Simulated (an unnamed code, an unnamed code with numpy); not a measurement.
# Al3Ga5As8 (alloy, x = 0.625, one random ordering in a cell of 16 atoms, cell built by hand): Seebeck coefficient, 600 K against p-type doping, fitted and tested on a withheld row

The structure was built from a prototype and need not be the compound's stable phase.

System: Al3Ga5As8 (alloy, x = 0.625, one random ordering in a cell of 16 atoms, cell built by hand), 3 Al, 5 Ga and 8 As in the cell, space group I-4m2. Cell as run: a = 8.019, b = 8.019, c = 8.019 Å, angles 120.0, 120.0, 90.0°, 16 atoms.

Method: DFT r2SCAN, scalar-relativistic, plane waves, PAW; PAW set soft_1 (unnamed code). Settings shared by all rows: cutoff 500 eV. At 300 K and 1e18 cm⁻³ the electrons give a Lorenz number of 2.30e-8 V²/K², against 1.86e-8 for one parabolic band: non-parabolic or further bands raise it, and so does an edge that the interpolation resolves poorly, so the value is rough. Semilocal functionals usually give gaps that are too small, and light masses that are too light along with them. Spin–orbit coupling is left out, which can shift and split bands of the heavier elements.

Boltzmann transport in rigid bands with a constant relaxation time, without phonon drag. Mean of the diagonal.

Computed values, one withheld:

```tsv
p-type doping (cm⁻³)	Seebeck coefficient, 600 K (μV/K)
1.000e17	840.9
1.000e18	642.5
3.000e18	547.9
1.000e19	444.4
3.000e19	?
1.000e20	248.5
3.000e20	159.3
1.000e21	81.0
```

Fit the rows given and predict the Seebeck coefficient, 600 K at p-type doping = 3.000e19 cm⁻³.

**Law.** For a non-degenerate semiconductor the Seebeck coefficient moves by (k/e) ln 10 = 198 μV/K for each decade of carriers, a straight line in log10 n. Only rows with |S| over 200 μV/K (a picked bound, near the onset of degeneracy) and past any maximum of |S| are used. In symbols, S = c0 + c1 log10 n, with Seebeck coefficient, 600 K in μV/K.

**Fit.** Least squares on 5 rows: the means are 18.4954 for log10 n and 544.84 for the value; the sums about the means are Sxx = 5.00042 and Sxy = -987.72. So c1 = Sxy/Sxx = -197.527 and c0 = 544.84 − c1 × 18.4954 = 4198.19.

```tsv
p-type doping (cm⁻³)	log10 n	computed	fit	computed − fit
1.000e17	17	840.9	840.23	0.67
1.000e18	18	642.5	642.70	-0.20
3.000e18	18.477	547.9	548.48	-0.58
1.000e19	19	444.4	445.18	-0.78
1.000e20	20	248.5	247.65	0.85
```

The slope is -198 μV/K a decade, 100 % of the non-degenerate 198.

**Prediction.** At p-type doping = 3.000e19 cm⁻³, log10 n = 19.477, so the law predicts 350.96 μV/K. The computed value is 350.3 μV/K, 0.66 below the prediction (0.2 % of it). The row lies between fitted rows, so this is an interpolation. The miss is about equal to the rms residual of the fit, 0.66.

Wall times in the study that this comes from, which may hold more runs than are used here (unnamed code, r2SCAN, Al3Ga5As8, 16 atoms, k-mesh 4×4×4, cutoff 500 eV), all on 4 threads of Intel Xeon at 2.50GHz (Skylake/Cascade Lake), shared host:

| run | dense mesh | runs | wall time |
| --- | --- | --- | --- |
| SCF | – | 1 | 57 s |
| cell relaxation | – | 2 | 2.6 to 3.3 min each |
| SCF, dense-mesh levels and bands, from a saved state | 8×8×8 | 1 | 4.9 min |
| SCF and states at listed k-points, from a saved state | – | 1 | 5.4 min |

Each time is that of one step. Some steps read the files of earlier runs, which need not all be listed here.

[Launcher and loader lines and one remark on files are left out of these logs.]

[Logs are printed without paths, hosts, clocks, repeated set-up lines and the standing remarks that a program may print on its own settings, such as how far it seeks lower states.]

[Hosts, paths, dates, database ids (printed as entryN), source tags and the programs' standing remarks are cut or masked in the printed files.]
